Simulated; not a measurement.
**LiMg in the Bh ordering: electron–phonon coupling and resistivity**

Wanted: the electron–phonon coupling λ, α²F(ω) and the phonon-limited resistivity of LiMg in the Bh ordering, on meshes from cheap to dear.

Program: an electronic-structure code. Level of theory: DFT PBEsol, scalar-relativistic, plane waves, PAW, in the first sound run; inputs show where later runs differ. Results are calculated unless marked as measured.

The structure was built from a prototype and need not be the compound's stable phase.

## (1) Set-up

The structure is hexagonal, space group P-6m2 (No. 187). The conventional cell has a = 3.157 Å, b = 3.157 Å, c = 5.156 Å, α = 90.00°, β = 90.00°, γ = 120.00°. Li has 6 Li at 3.16 Å and 6 Mg at 3.16 Å nearest. Nearest to Mg lie 6 Mg at 3.16 Å and 6 Li at 3.16 Å. Farther neighbours are not listed.

## (2) Relaxing cell and atoms

The structure is brought to rest under this functional.

input.yaml

```yaml
crystal:
  lattice:
    - [3.15737, 0.0, 0.0]
    - [-1.57869, 2.73437, 0.0]
    - [0.0, 0.0, 5.15599]
  atoms:
    - { symbol: Li, position: [0.33333333, 0.66666667, 0.25] }
    - { symbol: Mg, position: [0.66666667, 0.33333333, 0.75] }
kpoints:
  mp_grid: { grid: [12, 12, 6] }
hamiltonian:
  xc: pbesol
scf:
  occupations: { method: gaussian, width: 0.1 }
output:
  forces: true
  stress: true
  eigenvalues: true
relax:
  adjacent_minimum: "off"
  f_tol: 0.005
  max_steps: 80
  cell: { stress_tol: 0.05 }
```

Launch:

```
$ dft run input.yaml --threads 4 --pin off --max-ram 8192MiB --backend cpu --events-out ev --progress --plain --runs-dir out
```

Numbers of over 12 decimals in the logs are rounded to 6 here.

What it wrote:

```text
Engine: dft, aarch64-unknown-linux-gnu
Pseudopotentials: kind: paw
Pseudopotential: Li, paw, valence charge 3, recommended cutoff 420 eV (normal), Li.paw
Pseudopotential: Mg, paw, valence charge 10, recommended cutoff 420 eV (normal), Mg.paw
Functional definition: PBEsol
  exchange = pbesol_x
  correlation = pbesol_c
Crystal: 2 atoms, lattice volume = 44.514 Å³
Basis set: ecut = 420 eV, 869 PW (Γ), exchange–correlation on 48×48×72 points (8 copies of the dense FFT grid, shifted against one another)
Bands: 11, of which v1, the nominal top of the filled ones, is band 7 counted from 1 (6 counted from 0)
Symmetry: 12 space group operations
Space group: P-6m2 (ITA 187), of the structure as read, at distance tolerance 3.5e-5 Å
k-points: 76 of 864 (time reversal used)
Non-local potential: Li, projectors of the file, l = 0: 3, l = 1: 2, l = 2: 1
Non-local potential: Mg, projectors of the file, l = 0: 3, l = 1: 2, l = 2: 1
PAW form: soft (Blöchl's): semilocal exchange-correlation on the pseudo side does not see the compensation charge
PAW frozen core: Mg, regenerated for the run's functional, and the local potential with it (the file was generated under x = pbe(κ = 0.804, μ = 0.219515), c = pbe(β = 0.066725))
PAW one-centre angular grid: Li, 110 points (default); XC on 64 Gauss nodes
PAW one-centre angular grid: Mg, 110 points (default); XC on 64 Gauss nodes
Initial density: superposition of atomic densities (neutral atoms: chi_scale 0, normalization atom), corrected by the library's trained network
Initial wavefunctions: pseudopotential atomic-orbital guess
Functional: x = pbesol(κ = 0.804, μ = 0.123457), c = pbesol(β = 0.046)
SCF iter   1: F=—  HF=-2115.097606 eV  |F-HF|=—  |Δ(HF+E_count)|=         —  Δρ=1.66e-3  dr2=9.76e-4  ethr=1.77e-3  ⟨swp⟩=5.0  Hψ=4899  notcnv=0
preconditioner: auto → none  [metal: Δε(μ)=0.012 eV  Ē_g=7.115 eV  σ=0.100 eV  W_gap=0.07  n_scr=2 (ndim 8)  ℏωp=9.6 eV  f_vac=0.000  D(μ)=1.24/eV (n_scr^D=2)  sad-step TF]
SCF iter   2: F=—  HF=-2115.096432 eV  |F-HF|=—  |Δ(HF+E_count)|=   1.17e-3  Δρ=8.18e-4  dr2=2.62e-4  ethr=7.51e-6  ⟨swp⟩=2.0  Hψ=1591  notcnv=0
SCF iter   3: F=—  HF=-2115.096234 eV  |F-HF|=—  |Δ(HF+E_count)|=   1.98e-4  Δρ=1.60e-4  dr2=7.45e-6  ethr=2.02e-6  ⟨swp⟩=2.0  Hψ=1278  notcnv=0
SCF iter   4: F=—  HF=-2115.096225 eV  |F-HF|=—  |Δ(HF+E_count)|=   9.46e-6  Δρ=7.43e-5  dr2=8.56e-6  ethr=5.73e-8  ⟨swp⟩=2.0  Hψ=1313  notcnv=0
SCF iter   5: F=—  HF=-2115.096222 eV  |F-HF|=—  |Δ(HF+E_count)|=   2.81e-6  Δρ=1.63e-5  dr2=3.05e-7  ethr=5.73e-8  ⟨swp⟩=1.7  Hψ=910  notcnv=0
SCF iter   6: F=-2115.096222 eV  HF=-2115.096222 eV  |F-HF|=1.25e-8  |Δ(HF+E_count)|=   3.73e-8  Δρ=5.56e-6  dr2=9.40e-9  ethr=7.69e-10  ⟨swp⟩=5.8  Hψ=3568  notcnv=0
SCF 1 converged in 6 iterations: F = -2115.096222 eV  dr2 = 9.40e-9
  greatest PAW one-centre occupation: 1.000 electrons in one spin orbital (limit 2), on the Mg atom at site 1 (counted from 0), in its partial waves of l = 0
relax step   1: F+E_penalty+E_count = -2115.09622167 eV  Δ(F+E_penalty+E_count) = +0.000e0 eV  max|allowed force component| = 3.469e-18 eV/Å  Δτ_max = 0.0000 Å  P = -1.262 GPa  Ω = 44.514 Å³  (6 SCF iters, dr2 threshold 1.00e-7 eV, accepted)
Crystal: 2 atoms, lattice volume = 42.645 Å³
Basis set: ecut = 420 eV, 833 PW (Γ), exchange–correlation on 48×48×72 points (8 copies of the dense FFT grid, shifted against one another)
Initial density: handed on by an earlier stage of this run
Initial wavefunctions: those handed on with the density
iter 1 solved again at ethr=9.24e-6 eV; its pass at ethr=3.10e-3 eV (dr2=1.20e-3 eV) is discarded
SCF iter   1: F=—  HF=-2115.106137 eV  |F-HF|=—  |Δ(HF+E_count)|=         —  Δρ=7.41e-4  dr2=1.21e-3  ethr=9.24e-6  ⟨swp⟩=1.0  Hψ=7107  notcnv=0
preconditioner: auto → none  [metal: Δε(μ)=0.028 eV  Ē_g=7.295 eV  σ=0.100 eV  W_gap=0.16  n_scr=2 (ndim 8)  ℏωp=9.8 eV  f_vac=0.000  D(μ)=1.32/eV (n_scr^D=8)]
SCF iter   2: F=—  HF=-2115.105766 eV  |F-HF|=—  |Δ(HF+E_count)|=   3.71e-4  Δρ=2.88e-4  dr2=1.27e-4  ethr=9.24e-6  ⟨swp⟩=1.6  Hψ=893  notcnv=0
SCF iter   3: F=—  HF=-2115.105713 eV  |F-HF|=—  |Δ(HF+E_count)|=   5.32e-5  Δρ=1.05e-4  dr2=6.46e-6  ethr=9.81e-7  ⟨swp⟩=1.5  Hψ=880  notcnv=0
SCF iter   4: F=-2115.105706 eV  HF=-2115.105706 eV  |F-HF|=6.34e-9  |Δ(HF+E_count)|=   6.97e-6  Δρ=4.16e-6  dr2=1.72e-8  ethr=1.54e-9  ⟨swp⟩=4.0  Hψ=4078  notcnv=0
SCF 2 converged in 4 iterations: F = -2115.105706 eV  dr2 = 1.72e-8
relax step   2: F+E_penalty+E_count = -2115.10570619 eV  Δ(F+E_penalty+E_count) = -9.485e-3 eV  max|allowed force component| = 1.735e-17 eV/Å  Δτ_max = 0.0000 Å  P = -0.325 GPa  Ω = 42.645 Å³  energy of the carried Pulay correction = +3.244e-5 eV  (4 SCF iters, dr2 threshold 2.00e-7 eV, accepted)
Crystal: 2 atoms, lattice volume = 42.041 Å³
iter 1 solved again at ethr=9.79e-7 eV; its pass at ethr=3.10e-3 eV (dr2=1.27e-4 eV) is discarded
SCF iter   1: F=—  HF=-2115.106345 eV  |F-HF|=—  |Δ(HF+E_count)|=         —  Δρ=2.45e-4  dr2=1.25e-4  ethr=9.79e-7  ⟨swp⟩=2.4  Hψ=6884  notcnv=0
preconditioner: auto → none  [metal: Δε(μ)=0.034 eV  Ē_g=7.361 eV  σ=0.100 eV  W_gap=0.19  n_scr=2 (ndim 8)  ℏωp=9.9 eV  f_vac=0.000  D(μ)=1.32/eV (n_scr^D=8)]
SCF iter   2: F=—  HF=-2115.106293 eV  |F-HF|=—  |Δ(HF+E_count)|=   5.22e-5  Δρ=9.38e-5  dr2=1.30e-5  ethr=9.65e-7  ⟨swp⟩=1.6  Hψ=895  notcnv=0
SCF iter   3: F=—  HF=-2115.106289 eV  |F-HF|=—  |Δ(HF+E_count)|=   4.37e-6  Δρ=3.57e-5  dr2=7.39e-7  ethr=1.00e-7  ⟨swp⟩=1.5  Hψ=883  notcnv=0
SCF iter   4: F=-2115.106288 eV  HF=-2115.106288 eV  |F-HF|=4.87e-9  |Δ(HF+E_count)|=   8.45e-7  Δρ=3.64e-6  dr2=2.26e-9  ethr=1.54e-9  ⟨swp⟩=5.3  Hψ=4117  notcnv=0
SCF 3 converged in 4 iterations: F = -2115.106288 eV  dr2 = 2.26e-9
relax step   3: F+E_penalty+E_count = -2115.10628794 eV  Δ(F+E_penalty+E_count) = -5.817e-4 eV  max|allowed force component| = 5.782e-18 eV/Å  Δτ_max = 0.0000 Å  P = +0.024 GPa  Ω = 42.041 Å³  energy of the carried Pulay correction = +4.316e-5 eV  (4 SCF iters, dr2 threshold 2.00e-7 eV, accepted)
Initial wavefunctions: pseudopotential atomic-orbital guess (no wavefunctions were taken with the density)
iter 1 solved again at ethr=1.25e-7 eV; its pass at ethr=3.10e-3 eV (dr2=1.63e-5 eV) is discarded
SCF iter   1: F=—  HF=-2115.106250 eV  |F-HF|=—  |Δ(HF+E_count)|=         —  Δρ=1.42e-5  dr2=1.64e-8  ethr=1.25e-7  ⟨swp⟩=2.8  Hψ=6928  notcnv=0
preconditioner: auto → none  [metal: Δε(μ)=0.031 eV  Ē_g=7.363 eV  σ=0.100 eV  W_gap=0.17  n_scr=2 (ndim 8)  ℏωp=9.9 eV  f_vac=0.000  D(μ)=1.32/eV (n_scr^D=8)]
SCF iter   2: F=—  HF=-2115.106238 eV  |F-HF|=—  |Δ(HF+E_count)|=   1.17e-5  Δρ=6.16e-6  dr2=2.91e-9  ethr=1.26e-10  ⟨swp⟩=2.0  Hψ=1337  notcnv=0
SCF iter   3: F=—  HF=-2115.106238 eV  |F-HF|=—  |Δ(HF+E_count)|=   4.35e-9  Δρ=1.12e-6  dr2=6.77e-10  ethr=2.24e-11  ⟨swp⟩=2.0  Hψ=1292  notcnv=0
SCF iter   4: F=—  HF=-2115.106238 eV  |F-HF|=—  |Δ(HF+E_count)|=  6.82e-12  Δρ=4.04e-7  dr2=6.43e-11  ethr=5.21e-12  ⟨swp⟩=1.6  Hψ=888  notcnv=0
SCF iter   5: F=-2115.106238 eV  HF=-2115.106238 eV  |F-HF|=4.55e-13  |Δ(HF+E_count)|=  1.14e-11  Δρ=1.11e-7  dr2=3.71e-12  ethr=1.00e-12  ⟨swp⟩=5.3  Hψ=2907  notcnv=0
SCF 4 converged in 5 iterations: F = -2115.106238 eV  dr2 = 3.71e-12
relax step   4: F+E_penalty+E_count = -2115.10623835 eV  Δ(F+E_penalty+E_count) = +4.959e-5 eV  max|allowed force component| = 8.095e-18 eV/Å  Δτ_max = 0.0000 Å  P = +0.025 GPa  Ω = 42.041 Å³  stress off target by 4.60e-2 GPa  SCF on the basis re-selected at this cell (its energy is not comparable with the rows above)  (5 SCF iters)
basis re-selected at this cell: Δ(F+E_penalty+E_count) = +4.959e-5 eV, ΔP = +0.001 GPa vs the last step (what re-selecting the basis moved, of the pressure what is left beyond the Pulay correction that the steps carried, after the strain that the cell walked since its last selection, with what the two solves' SCF thresholds leave and, on support functions, any second-order correction that the steps lacked; it is no m [...]
SCF converged after 5 iterations
Free energy (F): -2115.106238 eV
Harris-Foulkes:  -2115.106238 eV  (|F-HF|=4.55e-13)
Internal energy: -2115.099661 eV  (E = F + TS)
E sigma→0 (E₀):  -2115.102950 eV
Entropy (-TS):   -0.006577 eV (-3.289 meV/atom)
Fermi energy:    3.503239 eV
--- Per-component energies (eV) ---
  E_band       = -458.106403
  E_kinetic    = 96.158369
  E_local      = -1926.004545  (includes V_loc(G=0)·N_el)
  E_nonlocal   = 63.250533
  E_hartree    = 698.181600
  E_xc         = -38.097096
  E_vxc        = -49.382321  (∫ρ·V_xc dr)
  E_paw        = -300.855456  (= ΣΔE_a)
  E_vpaw       = -38.491695  (= ΣTr[D̂ρ^β])
  E_aug_tail   = 0.000014  (compensation charges beyond the density's cutoff)
  E_ewald      = -707.791943
  E_core_change = 0.058862  (= ΣΔE_core)
  E_smearing   = -0.006577  (= −TS)
  E_closure    = -0.000000  (closes the sum)
  Σ components = -2115.106238   (vs F -2115.106238, Δ=0.00e0)
--- Forces (eV/Å), atoms counted from 1 ---
  atom   1  Li    -0.00000000     0.00000000     0.00000000
  atom   2  Mg     0.00000000    -0.00000000    -0.00000000
  max |Σ_I F_I| component: 2.31e-18 eV/Å
--- Stress (GPa, compression-positive) ---
        0.014631       0.000000       0.000000
        0.000000       0.014631       0.000000
        0.000000       0.000000       0.045962
  P = ⅓ Tr σ = 0.0251 GPa (0.251 kbar)
--- Band table (eV; the first three rows and the last of 76) ---
  k-point 0: bands = [... 3 lower, -38.9029, -38.9029, -2.2037, 2.6834, 4.6673, 15.1412, 15.1412, 16.9294]
  k-point 1: bands = [... 3 lower, -38.9029, -38.9029, -2.1075, 1.9042, 5.7710, 15.2840, 15.2840, 15.7736]
  k-point 2: bands = [... 3 lower, -38.9029, -38.9029, -1.8700, 0.9381, 7.7333, 13.0496, 15.6994, 15.6994]
  k-point 75: bands = [... 3 lower, -38.9265, -38.9237, 4.2628, 4.7936, 5.2108, 5.6887, 6.2776, 8.3431]
--- Relaxed structure (3 steps of the walk, 3 accepted, 1 SCFs on fresh bases) ---
  F+E_penalty+E_count = -2115.10623835 eV   max|allowed force component| = 8.095e-18 eV/Å   (the final SCF, on the basis selected at the relaxed cell)
  cell:  # Å, volume = 42.0412 Å³
    - [3.103462, 2.8374599959996083e-6, 0]
    - [-1.551733, 2.687676, 0]
    - [0, 0, 5.040240]
  atoms:
    - { symbol: Li, position: [0.333333, 0.666667, 0.250000] }
    - { symbol: Mg, position: [0.666667, 0.333333, 0.750000] }
```

The job ended after 3.5 s (4 threads of Arm Neoverse V2, shared host; peak memory 0.35 GiB; 13 s of CPU time).

The steps of the relaxation:

| step | energy less that of the first step (eV) | largest force component (eV/Å) | pressure (GPa) | volume (Å³) |
| --- | --- | --- | --- | --- |
| 1 | 0.0000 | 0.0000 | -1.26 | 44.51 |
| 2 | -0.0095 | 0.0000 | -0.32 | 42.65 |
| 3 | -0.0101 | 0.0000 | 0.02 | 42.04 |
| 4* | -0.0100 | 0.0000 | 0.03 | 42.04 |

Relaxation steps marked * repeat the geometry before them on a plane-wave basis chosen anew for their cell, so energy and pressure can jump there.

The run keeps the 12 symmetry operations that it works with, so distortions that break them were not tested.

| conventional cell, symmetrised | before | after | change |
| --- | --- | --- | --- |
| a (Å) | 3.157 | 3.103 | -1.7 % |
| b (Å) | 3.157 | 3.103 | -1.7 % |
| c (Å) | 5.156 | 5.040 | -2.2 % |
| volume (Å³/atom) | 22.26 | 21.02 | -5.6 % |

The relaxed structure:

```
Li Mg
1.0
     3.10346    0.00000    0.00000
    -1.55173    2.68768    0.00000
     0.00000    0.00000    5.04024
Li Mg
1 1
Cartesian
  0.0000 1.7918 1.2601
  1.5517 0.8959 3.7802
```

This step gave:

```yaml
pressure: 0.02507 GPa
volume_per_atom: 21.02 Å³
metallic_on_mesh: yes
gap_on_the_k_mesh: 0 eV
```

The largest force is now zero by symmetry and the largest stress component 0.046 GPa.

## (3) Tight relaxation

No force is left; the cell is relaxed once more with another smearing and tight thresholds.

input.yaml, the sections that differ from step 2:

```yaml
crystal:
  lattice:
    - [3.1034620127, 2.8375e-06, 0.0]
    - [-1.5517334637, 2.6876755239, 0.0]
    - [0.0, 0.0, 5.0402399358]
  atoms:
    - { symbol: Li, position: [0.3333333333, 0.6666666667, 0.25] }
    - { symbol: Mg, position: [0.6666666667, 0.3333333333, 0.75] }
scf:
  occupations: { method: methfessel_paxton, width: 0.2 }
relax:
  adjacent_minimum: "off"
  f_tol: 0.001
  max_steps: 60
  cell: { stress_tol: 0.01 }
# kpoints, hamiltonian, output: as in step 2
```

What it wrote:

```text
[the first part of the log is left out]
  E_xc         = -38.093314
  E_vxc        = -49.377299  (∫ρ·V_xc dr)
  E_paw        = -300.856936  (= ΣΔE_a)
  E_vpaw       = -38.495016  (= ΣTr[D̂ρ^β])
  E_aug_tail   = 0.000014  (compensation charges beyond the density's cutoff)
  E_ewald      = -707.685931
  E_core_change = 0.058862  (= ΣΔE_core)
  E_smearing   = -0.002735  (= −TS)
  E_closure    = -0.000000  (closes the sum)
  Σ components = -2115.104283   (vs F -2115.104283, Δ=0.00e0)
[...]
--- Stress (GPa, compression-positive) ---
        0.008992      -0.000000       0.000000
       -0.000000       0.008992       0.000000
        0.000000       0.000000      -0.004603
  P = ⅓ Tr σ = 0.0045 GPa (0.045 kbar)
--- Band table (eV; the first three rows and the last of 76) ---
[...]
--- Relaxed structure (2 steps of the walk, 2 accepted, 1 SCFs on fresh bases) ---
[...]
cell:  # Å, volume = 42.0692 Å³
    - [3.104537, 2.8384847577248617e-6, 0.0]
    - [-1.552271, 2.688607, 0.0]
    - [0.0, 0.0, 5.040105]
  atoms:
    - { symbol: Li, position: [0.333333, 0.666667, 0.250000] }
    - { symbol: Mg, position: [0.666667, 0.333333, 0.750000] }
```

It took 2.6 s on 4 threads; peak memory 0.34 GiB.

Little changed from the start: no atom moved by 0.005 Å and no cell edge by 0.1 %.

Numbers from this step:

* pressure: 0.004461 GPa
* volume per atom: 21.03 Å³

The largest force is now zero by symmetry and the largest stress component 0.0090 GPa, small enough for phonons.

(Continued in part 2 of 4.)

[Logs are printed without paths, hosts, clocks, repeated set-up lines and the standing remarks that a program may print on its own settings, such as how far it seeks lower states.]

[Hosts, paths, dates, database ids (printed as entryN), source tags and the programs' standing remarks are cut or masked in the printed files.]
